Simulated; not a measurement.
# Minibands of CdBr2/SnSe2 superlattices, part 5 of 5

How do the layer thicknesses change the gap of CdBr2/SnSe2? The crystals are CdBr2 1T layers and SnSe2 1T layers, on a common net of side 3.84 Å (-4.0 % and +0.0 % against typed lattice constants near PBE's). Layer spacings come from each crystal relaxed along the normal on that net, and the joins take the mean spacing. The stacks are then relaxed. The first steps treat the bulk crystals alone. r2SCAN has lattice constants of its own, so the true strain differs.

r2SCAN+D3(BJ) DFT, plane waves, PAW files (the session's first sound run).

So far, gap on path (eV): step 3 (band edges, strain -0.04, crystal CdBr2 1T layers) 3.51; step 5 (band edges, strain 0, crystal SnSe2 1T layers) 0.890; step 7 (band edges of the superlattice, atomic layers of each crystal 3×6) 1.06; step 10 (band edges of the superlattice, atomic layers of each crystal 12×12) 1.02.

## 12. Relaxation, stack CdBr2 6 / SnSe2 12, atomic layers of each crystal 6×12

This step: r2SCAN+D3(BJ) DFT, plane waves, PAW files.

System of this step: CdBr2 (6) / SnSe2 (12). The cell holds 18 atoms: 4 Br, 2 Cd, 8 Se and 4 Sn. Its edges and angles: a = 3.840 Å, b = 3.840 Å, c = 37.786 Å, α = 90.0°, β = 90.0°, γ = 120.0°. Regions: 0: CdBr2, 6 atoms (4 Br and 2 Cd); 1: SnSe2, 12 atoms (8 Se and 4 Sn). The structure's axis is c.

The stack is relaxed at a fixed cell, since the spacings at the joins were only estimated. The total length stays as laid.

input.yaml

```yaml
crystal:
  lattice:
    - [3.84, 0.0, 0.0]
    - [-1.92, 3.3255375505, 0.0]
    - [0.0, 0.0, 37.7856478978]
  atoms:
    - { symbol: Br, position: [0.3333333333, 0.6666666667, 0.0] }
    - { symbol: Cd, position: [0.0, 0.0, 0.0433351731] }
    - { symbol: Br, position: [0.6666666667, 0.3333333333, 0.0866703462] }
    - { symbol: Br, position: [0.3333333333, 0.6666666667, 0.1718936003] }
    - { symbol: Cd, position: [0.0, 0.0, 0.2152287734] }
    - { symbol: Br, position: [0.6666666667, 0.3333333333, 0.2585639465] }
    - { symbol: Se, position: [0.3333333333, 0.6666666667, 0.3416984675] }
    - { symbol: Sn, position: [0.0, 0.0, 0.3832021735] }
    - { symbol: Se, position: [0.6666666667, 0.3333333333, 0.4247058795] }
    - { symbol: Se, position: [0.3333333333, 0.6666666667, 0.5057516673] }
    - { symbol: Sn, position: [0.0, 0.0, 0.5472553733] }
    - { symbol: Se, position: [0.6666666667, 0.3333333333, 0.5887590793] }
    - { symbol: Se, position: [0.3333333333, 0.6666666667, 0.6698048672] }
    - { symbol: Sn, position: [0.0, 0.0, 0.7113085732] }
    - { symbol: Se, position: [0.6666666667, 0.3333333333, 0.7528122791] }
    - { symbol: Se, position: [0.3333333333, 0.6666666667, 0.833858067] }
    - { symbol: Sn, position: [0.0, 0.0, 0.875361773] }
    - { symbol: Se, position: [0.6666666667, 0.3333333333, 0.916865479] }
kpoints:
  mp_grid: { grid: [8, 8, 2] }
scf:
  occupations: { method: fixed }
  max_iter: 120
hamiltonian:
  xc: r2scan
  dispersion: d3bj
output:
  eigenvalues: false
  forces: true
relax:
  f_tol: 0.02
  max_steps: 40
```

Run with:

```sh
> dft run input.yaml --threads 4 --pin off --max-ram 10240MiB --backend cpu --events-out ev --progress --plain --runs-dir out
```

Numbers of over 12 decimals in the logs are rounded to 6 here.

The log of the run:

```text
[...]
Crystal: 18 atoms, lattice volume = 482.525 Å³
Basis set: ecut = 500 eV, 12047 PW (Γ), exchange–correlation on 120×120×1152 points (64 copies of the dense FFT grid, shifted against one another)
Bands: 152, of which v1, the nominal top of the filled ones, is band 126 counted from 1 (125 counted from 0)
Symmetry: 12 space group operations
[...]
k-points: 20 of 128
[...]
- { symbol: Sn, position: [-1.2875284242103248e-19, 0, 0.547153] }
    - { symbol: Se, position: [0.666667, 0.333333, 0.588634] }
    - { symbol: Se, position: [0.333333, 0.666667, 0.669930] }
    - { symbol: Sn, position: [1.287528424210309e-19, 0, 0.711411] }
    - { symbol: Se, position: [0.666667, 0.333333, 0.752894] }
    - { symbol: Se, position: [0.333333, 0.666667, 0.832826] }
    - { symbol: Sn, position: [-1.293665017164607e-18, 0, 0.874336] }
    - { symbol: Se, position: [0.666667, 0.333333, 0.915815] }
[...]
[key lines of the parts left out:]
SCF converged after 2 iterations
Free energy (F): -95701.448477 eV
Fermi energy:    6.777047 eV
```

Run time: 52 s. Hardware: 4 threads of AMD EPYC 9R45, shared host; peak memory 3.8 GiB; 3.4 min of CPU time.

Relaxation path:

```csv
step,energy less that of the first step (eV),largest force component (eV/Å)
1,0.0000,0.0274
2,0.0117,0.0830
3,-0.0009,0.0178
4,-0.0009,0.0119
```

Relaxation step 2 was tried and not accepted.

The run keeps the 12 symmetry operations that it works with, so distortions that break them were not tested.

The atoms that moved most (Å):

```csv
atom,dx,dy,dz,length
Se18,0.000,0.000,-0.040,0.040
Se7,0.000,0.000,0.040,0.040
Se16,0.000,0.000,-0.039,0.039
Se9,0.000,0.000,0.039,0.039
Sn17,0.000,0.000,-0.039,0.039
Sn8,0.000,0.000,0.039,0.039
Br6,0.000,0.000,-0.011,0.011
Br1,0.000,0.000,0.011,0.011
```

The largest force component on a free atom ends at 0.012 eV/Å.

## 13. Band edges of the superlattice, atomic layers of each crystal 6×12

This step: r2SCAN DFT, plane waves, PAW files.

Another period, with its own band edges.

input.yaml

```yaml
crystal:
  lattice:
    - [3.84, 0.0, 0.0]
    - [-1.92, 3.3255375505, 0.0]
    - [0.0, 0.0, 37.7856478978]
  atoms:
    - { symbol: Br, position: [0.3333333333, 0.6666666667, 0.0002949784] }
    - { symbol: Cd, position: [0.0, 0.0, 0.043592705] }
    - { symbol: Br, position: [0.6666666667, 0.3333333333, 0.0868863974] }
    - { symbol: Br, position: [0.3333333333, 0.6666666667, 0.171677549] }
    - { symbol: Cd, position: [0.0, 0.0, 0.2149712415] }
    - { symbol: Br, position: [0.6666666667, 0.3333333333, 0.258268968] }
    - { symbol: Se, position: [0.3333333333, 0.6666666667, 0.3427484509] }
    - { symbol: Sn, position: [0.0, 0.0, 0.3842276993] }
    - { symbol: Se, position: [0.6666666667, 0.3333333333, 0.4257376711] }
    - { symbol: Se, position: [0.3333333333, 0.6666666667, 0.5056700565] }
    - { symbol: Sn, position: [0.0, 0.0, 0.5471533072] }
    - { symbol: Se, position: [0.6666666667, 0.3333333333, 0.5886336351] }
    - { symbol: Se, position: [0.3333333333, 0.6666666667, 0.6699303113] }
    - { symbol: Sn, position: [0.0, 0.0, 0.7114106393] }
    - { symbol: Se, position: [0.6666666667, 0.3333333333, 0.7528938899] }
    - { symbol: Se, position: [0.3333333333, 0.6666666667, 0.8328262753] }
    - { symbol: Sn, position: [0.0, 0.0, 0.8743362472] }
    - { symbol: Se, position: [0.6666666667, 0.3333333333, 0.9158154956] }
kpoints:
  mp_grid: { grid: [8, 8, 2] }
  band_path: { path: [VBM, CBM], npoints: 24 }
scf:
  occupations: { method: fixed }
  max_iter: 120
hamiltonian:
  xc: r2scan
output:
  eigenvalues: true
  write_potential: true
  write_density: true
  volumetric_format: npy
```

The log of the run:

```text
[...]
Crystal: 18 atoms, lattice volume = 482.525 Å³
Basis set: ecut = 500 eV, 12047 PW (Γ), exchange–correlation on 120×120×1152 points (64 copies of the dense FFT grid, shifted against one another)
Bands: 152, of which v1, the nominal top of the filled ones, is band 126 counted from 1 (125 counted from 0)
Symmetry: 12 space group operations
[...]
k-points: 20 of 128
[...]
--- Band table (eV; the first three rows and the last of 20) ---
  k-point 0: bands = [... 122 lower, 6.6082, 6.6082, 6.6405, 6.6405, 8.3450, 8.7315, 9.1001, 9.4690, ... 22 higher]
  k-point 1: bands = [... 122 lower, 6.6082, 6.6082, 6.6404, 6.6404, 8.3637, 8.6896, 9.1560, 9.4170, ... 22 higher]
  k-point 2: bands = [... 122 lower, 6.6401, 6.7140, 6.7156, 6.7618, 9.1806, 9.2679, 9.3886, 9.4955, ... 22 higher]
  k-point 19: bands = [... 122 lower, 6.0343, 6.1640, 6.3096, 6.4255, 8.5051, 8.7177, 9.0075, 9.2224, ... 22 higher]
[key lines of the parts left out:]
SCF converged after 9 iterations
Free energy (F): -95698.654137 eV
Fermi energy:    6.777069 eV
```

Run time: 97 s. Hardware: 4 threads; peak memory 3.9 GiB; 6.4 min of CPU time.

The searched edges give 1.02 eV, under the 1.04 eV of the mesh, which misses an edge.

For the gap on path, step 7 gave 1.06 eV; this run, with 18 atoms and atomic layers of each crystal 6×12, gives 1.02 eV.

## 14. Minibands and complex bands along the stacking, atomic layers of each crystal 6×12

This step: r2SCAN DFT, plane waves, PAW files; complex bands by layer matching along the plane's normal.

The whole cell is now the period, so open channels are minibands and Im kz is the decay through the stack.

Changes to input.yaml since step 13:

```diff
@@ -26,3 +26,2 @@
   mp_grid: { grid: [8, 8, 2] }
-  band_path: { path: [VBM, CBM], npoints: 24 }
 scf:
@@ -34,4 +33,6 @@
   eigenvalues: true
-  write_potential: true
-  write_density: true
-  volumetric_format: npy
+  transmission:
+    leads: [[0, 0]]
+    kpoints: [[0.0, 0.0], [0.0, 0.4688]]
+    e_range: [-1.5, 2.52]
+    de: 0.06
```

The log of the run:

```text
[...]
Crystal: 18 atoms, lattice volume = 482.525 Å³
Basis set: ecut = 500 eV, 12047 PW (Γ), exchange–correlation on 120×120×1152 points (64 copies of the dense FFT grid, shifted against one another)
Bands: 152, of which v1, the nominal top of the filled ones, is band 126 counted from 1 (125 counted from 0)
Symmetry: 12 space group operations
[...]
k-points: 20 of 128
[...]
k-point 2: bands = [... 122 lower, 6.6401, 6.7140, 6.7156, 6.7618, 9.1806, 9.2679, 9.3886, 9.4955, ... 22 higher]
  k-point 19: bands = [... 122 lower, 6.0343, 6.1640, 6.3096, 6.4255, 8.5051, 8.7177, 9.0075, 9.2224, ... 22 higher]
--- Transmission ---
  basis      : 127 plane waves across, 55 finite elements along
  points     : 2, as listed
[...]
channels       : 0.000000e0 a spin
[...]
slowest decay  : 0.1612 /Å at (0.0000, 0.0000)
[key lines of the parts left out:]
SCF converged after 9 iterations
Free energy (F): -95698.654137 eV
Fermi energy:    6.777069 eV
```

It took 26 s on 4 threads; peak memory 3.9 GiB.

Lower lead, k parallel (0, 0); values up to 0.4769 1/Å, a degenerate pair printed once or twice; energies at which all values exceed this have no row. Im kz of the slowest decaying states against energy, zero at the highest filled level on the SCF mesh:

```csv
energy (eV),decay 1 (Å⁻¹),decay 2 (Å⁻¹)
-1.50,0.0618,-
-1.32,-,-
-1.14,0.0664,-
-0.90,0.0752,-
-0.72,0.344,-
-0.54,0.0795,0.271
-0.36,0.0863,0.318
-0.18,0.0534,0.222
0.00,0.120,0.425
0.06,0.129,0.462
0.24,0.147,-
0.42,0.158,-
0.60,0.162,-
0.78,0.162,-
0.96,0.157,-
1.20,0.140,-
1.38,0.115,-
1.56,0.0337,-
1.74,0.0707,-
1.92,-,-
2.16,0.0627,-
2.34,-,-
2.52,0.0511,-
```

At the listed wavevectors the last open channel is at -0.72 eV and the next at +1.92 eV on the grid, wider than the gap, since narrow bands can fall between grid energies. At +0.54 eV, the grid energy nearest the filling level (the middle of the gap on the SCF mesh), the slowest state at the listed wavevectors decays with κ = 0.161 Å⁻¹, its amplitude falling by e over 6.2 Å.

## 15. A check of the settings

This step: r2SCAN DFT, plane waves, PAW files; complex bands by layer matching along the plane's normal; changed: kpoints.mp_grid.grid = [3, 3, 1].

This run repeats an earlier one, its twin (the minibands run), with one setting changed (kpoints.mp_grid.grid; files written aside). It is meant to test whether the SCF mesh is converged.

Changes to input.yaml since step 14:

```diff
@@ -25,3 +25,3 @@
 kpoints:
-  mp_grid: { grid: [8, 8, 2] }
+  mp_grid: { grid: [3, 3, 1] }
 scf:
```

The log of the run:

```text
[...]
Crystal: 18 atoms, lattice volume = 482.525 Å³
Basis set: ecut = 500 eV, 12047 PW (Γ), exchange–correlation on 120×120×1152 points (64 copies of the dense FFT grid, shifted against one another)
Bands: 152, of which v1, the nominal top of the filled ones, is band 126 counted from 1 (125 counted from 0)
Symmetry: 12 space group operations
[...]
k-points: 3 of 9
[...]
SCF iter   1: F=—  HF=-95696.936162 eV  |F-HF|=—  |Δ(HF+E_count)|=         —  Δρ=7.60e-3  dr2=4.53e-1  dr2_τ=7.96e-2  ethr=1.77e-3  ⟨swp⟩=4.3  Hψ=1434  notcnv=0  defer=69
[...]
SCF iter   9: F=-95696.993993 eV  HF=-95696.993993 eV  |F-HF|=1.65e-8  |Δ(HF+E_count)|=   2.44e-7  Δρ=3.30e-6  dr2=6.04e-8  dr2_τ=2.46e-9  ethr=3.97e-11  ⟨swp⟩=12.3  Hψ=2458  notcnv=0
SCF 1 converged in 9 iterations: F = -95696.993993 eV  dr2 = 6.04e-8
[...]
transmission: 55 of 110 steps passed
transmission: 110 of 110 steps passed
SCF converged after 9 iterations
Free energy (F): -95696.993993 eV
[...]
Internal energy: -95696.993993 eV  (E = F + TS)
E sigma→0 (E₀):  -95696.993993 eV
Fermi energy:    6.705487 eV
[...]
--- Band table (eV) ---
  k-point 0: bands = [... 122 lower, 6.6731, 6.6731, 6.7055, 6.7055, 8.3920, 8.7807, 9.1424, 9.5216, ... 22 higher]
  k-point 1: bands = [... 122 lower, 6.4795, 6.5039, 6.6075, 6.6912, 8.1774, 8.3611, 8.5553, 8.6668, ... 22 higher]
  k-point 2: bands = [... 122 lower, 6.1693, 6.1693, 6.4360, 6.4360, 8.4844, 8.7397, 9.1020, 9.4080, ... 22 higher]
--- Transmission ---
  basis      : 127 plane waves across, 55 finite elements along
  points     : 2, as listed
[...]
channels       : 0.000000e0 a spin
[...]
slowest decay  : 0.1606 /Å at (0.0000, 0.0000)
```

The job ended after 15 s (4 threads; peak memory 2.4 GiB; 51 s of CPU time).

Residual by cycle:

cycle, log10 residual and a bar from the least value:
```
        1       -0.3 ##############################
        2       -1.2 ##########################
        3       -2.1 ######################
        4       -2.8 ###################
        5       -3.1 ##################
        6       -4.4 ############
        7       -4.8 ###########
        8       -6.0 #####
        9       -7.2
```

The run finished with changed settings (kpoints.mp_grid.grid = [3, 3, 1]); it serves as a test.

The two runs compared:

```csv
quantity,this run,sound run,difference
free energy (eV),-95696.99,-95698.65,1.66
Fermi energy (eV),6.7055,6.7771,-0.0716
gap on the k-mesh (eV),1.4719,1.0432,0.429
"decay constant at the filling level, zone centre (Å⁻¹)",0.16058,0.16124,-6.6e-4
"decay constant at the filling level, slowest listed point (Å⁻¹)",0.1606,0.1612,-6.0e-4
```

One result that differs is the gap on the k-mesh, 1.47 eV against 1.04 eV.

## 16. Outcome

- gap, 3+6 layers: 1.06 eV
- gap, 12+12 layers: 1.02 eV
- gap, 6+12 layers: 1.02 eV
- least decay at +0.54 eV, listed points, 3+6 layers: 0.161 Å⁻¹
- least decay at +0.54 eV, listed points, 12+12 layers: 0.188 Å⁻¹
- least decay at +0.54 eV, listed points, 6+12 layers: 0.161 Å⁻¹

**Reading.** The gap is smallest for 6+12 layers and largest for 3+6, a spread of 0.046 eV (1.02 to 1.06 eV). Both layers differ between these two. Thickening the first crystal alone, from 6 to 12 planes, takes the gap from 1.02 to 1.02 eV. r2SCAN still narrows gaps, if less than LDA and GGA do.

[Logs are printed without paths, hosts, clocks, repeated set-up lines and the standing remarks that a program may print on its own settings, such as how far it seeks lower states.]

[Hosts, paths, dates, database ids (printed as entryN), source tags and the programs' standing remarks are cut or masked in the printed files.]
